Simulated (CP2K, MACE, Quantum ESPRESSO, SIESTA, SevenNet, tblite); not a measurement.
**Twisted blue phosphorene bilayer, 77.90° (124 atoms): one interaction energy, many methods**

Aim: the interaction energy between the parts of twisted blue phosphorene bilayer, 77.90° (124 atoms) at a plane-wave level, and what other programs and methods make of it.

The results are calculated values.

## 1. Set-up

The cell holds 124 atoms (124 P), with edges of 18.26, 18.26 and 17.96 Å. Recipe: blue phosphorene (a = 3.28 Å) under blue phosphorene (a = 3.28 Å), bilayer, commensurate cell of 31 unit cells a layer, twist 77.90 deg; facing planes 3.48 Å apart; 12 Å of vacuum; layers as built, displaced by a Gaussian of 0.01 Å. Regions: layer 1, 62 atoms; layer 2, 62 atoms.

## 2. The reference input

Quantum ESPRESSO 7.5: Kohn-Sham DFT, PBE+D3(BJ), SSSP efficiency 1.3.0 pseudopotentials, plane waves. Its input, pw.in, for the unchanged cell:

```
&control
  calculation = 'scf'
  pseudo_dir = './pseudo'
  outdir = './tmp'
  disk_io = 'none'
  tprnfor = .true.
/
&system
  ibrav = 0
  nat = 124
  ntyp = 1
  ecutwfc = 45
  ecutrho = 360
  nosym = .true.
  occupations = 'smearing'
  smearing = 'fd'
  degauss = 0.003675
  vdw_corr = 'dft-d3'
  dftd3_version = 4
  dftd3_threebody = .false.
/
&electrons
  conv_thr = 6.2e-07
  electron_maxstep = 100
  mixing_beta = 0.4
  mixing_mode = 'local-TF'
  diagonalization = 'david'
/
ATOMIC_SPECIES
P 30.974 P.upf
CELL_PARAMETERS angstrom
18.26230 0.00000 0.00000
-9.13115 15.81562 0.00000
0.00000 0.00000 17.96000
ATOMIC_POSITIONS crystal
P 0.07527 0.11783 0.40273
P 0.11712 0.04261 0.33442
P 0.10640 0.31062 0.40186
P 0.15116 0.23662 0.33379
[... 118 atom lines left out ...]
P 0.08543 0.23621 0.66710
P 0.04407 0.11910 0.59596
K_POINTS gamma
```

```console
$ OMP_NUM_THREADS=1 pw.x -in pw.in > output.txt
```

Run time: 58 min. Hardware: 1 MPI rank of Arm Neoverse V1, shared host; peak memory 21 GiB.

It converged with an r.m.s. force component of 0.14 eV/Å.

## 3. Programs and settings

Every level solves the same cells as single points, and levels with atom-centred bases add cells with ghost atoms. CPU time is summed over a level's finished runs, on a host shared with the other runs, so it is rough; the force column is the median over cells of the r.m.s. difference of force components from the reference.

| level | basis or training data | k-points | runs finished | CPU time | peak memory (GiB) | force difference (meV/Å) |
| --- | --- | --- | --- | --- | --- | --- |
| QE, PBE+D3(BJ) | plane waves, SSSP efficiency, 45/360 Ry | Γ | 3 of 3 | 1.8 h | 21 | reference |
| CP2K double zeta, PBE+D3(BJ) | DZVP-UZH, GTH-PBE potentials, 350 Ry | Γ | 5 of 5 | - | - | 84 |
| tblite GFN1-xTB | tight binding with its own dispersion term | Γ | 3 of 3 | - | - | 937 |
| MACE MP-0b3 medium | trained on PBE(+U) plane-wave data | - | 3 of 3 | - | - | 203 |
| SevenNet 0 | trained on PBE(+U) plane-wave data | - | 3 of 3 | - | - | 114 |

The reference's own r.m.s. force component runs from 132 to 143 meV/Å over these cells.

## 4. Interaction energy

Whole cell less its two parts, each frozen at its place in the whole and solved in the same cell at the same level, so that each level's energy zero cancels. The face is 288.8 Å²; the nearest atoms of the two parts stand 3.47 Å apart. Counterpoise: each part solved again with the other's basis functions left in place, without its atoms.

```csv
level,interaction (eV),per area (meV/Å²),with counterpoise (meV/Å²),pairwise dispersion term (meV/Å²),the rest (meV/Å²),"net force on the upper part, outwards (eV/Å)"
"QE, PBE+D3(BJ)",-4.217,-14.6,-,-20.0,5.4,0.45
"CP2K double zeta, PBE+D3(BJ)",-5.237,-18.1,-14.9,-19.9,1.7,-0.39
tblite GFN1-xTB,-6.500,-22.5,-,-,-,-4.01
MACE MP-0b3 medium,-6.055,-21.0,-,-,-,-7.17
SevenNet 0,1.411,4.9,-,-,-,1.76
```

The rest is the uncorrected interaction less the dispersion term. Worked for the reference: -23722.7110 eV for the whole, less -11859.2579 and -11859.2359 eV for the parts, leaves -4.2172 eV; over 288.8 Å² that is -14.6 meV/Å², or -0.23 J/m².

## 5. Gaps

Highest filled to lowest empty Kohn-Sham level on the runs' k-points, in eV; a dash marks partly filled levels or a spacing under 0.15 eV.

```csv
level,whole,lower part,upper part
"QE, PBE+D3(BJ)",1.49,2.29,2.28
"CP2K double zeta, PBE+D3(BJ)",1.43,2.28,2.27
```

## 6. Findings

With plane waves (PBE+D3(BJ)) the parts bind by 14.6 meV/Å² at this geometry: the dispersion term gives -20.0 and the rest 5.4 meV/Å². The reference's net force on the upper part is 0.45 eV/Å away from the lower one, so its minimum lies at another spacing. CP2K double zeta, PBE+D3(BJ) gives -18.1 meV/Å²; counterpoise takes 3.2 off the binding and leaves -14.9, closer to the reference.

CP2K double zeta, PBE+D3(BJ) shares the reference's dispersion term within 1 meV/Å², so agreement with it tests only the rest. The net force on the upper part has the other sign in CP2K double zeta, PBE+D3(BJ), tblite GFN1-xTB and MACE MP-0b3 medium. The learned potentials give -21.0 (MACE MP-0b3 medium) and 4.9 (SevenNet 0) meV/Å². They carry no dispersion term, so the fair yardstick is the reference without it, 5.4 meV/Å². MACE MP-0b3 medium lies over 10 meV/Å² from it. tblite GFN1-xTB gives -22.5 meV/Å², 1.5 times the reference. The gap of the whole cell runs from 1.43 to 1.49 eV over the DFT levels.

**Limits.** The parts are frozen, so their deformation isn't counted. Without counterpoise, atom-centred bases tend to overbind, since each part borrows the other's functions; counterpoise can overcorrect a small basis. The parts also feel their periodic images across the vacuum, and no dipole correction is made. No level relaxed the geometry, so these aren't equilibrium binding energies. The reference samples only Γ, in a cell whose shortest periodic width is 16 Å. The reference isn't exact: its cutoffs and mesh weren't converged further here. The learned potentials mimic data converged in k, so the sampling error of the reference's coarse mesh counts against them here, while programs on the same mesh share it. Where levels are smeared, the DFT runs use Fermi–Dirac occupations at 580 K (0.05 eV), and energies are free energies.

[Logs are printed without paths, hosts, clocks, repeated set-up lines and the standing remarks that a program may print on its own settings, such as how far it seeks lower states.]

[Hosts, paths, dates, database ids (printed as entryN), source tags and the programs' standing remarks are cut or masked in the printed files.]
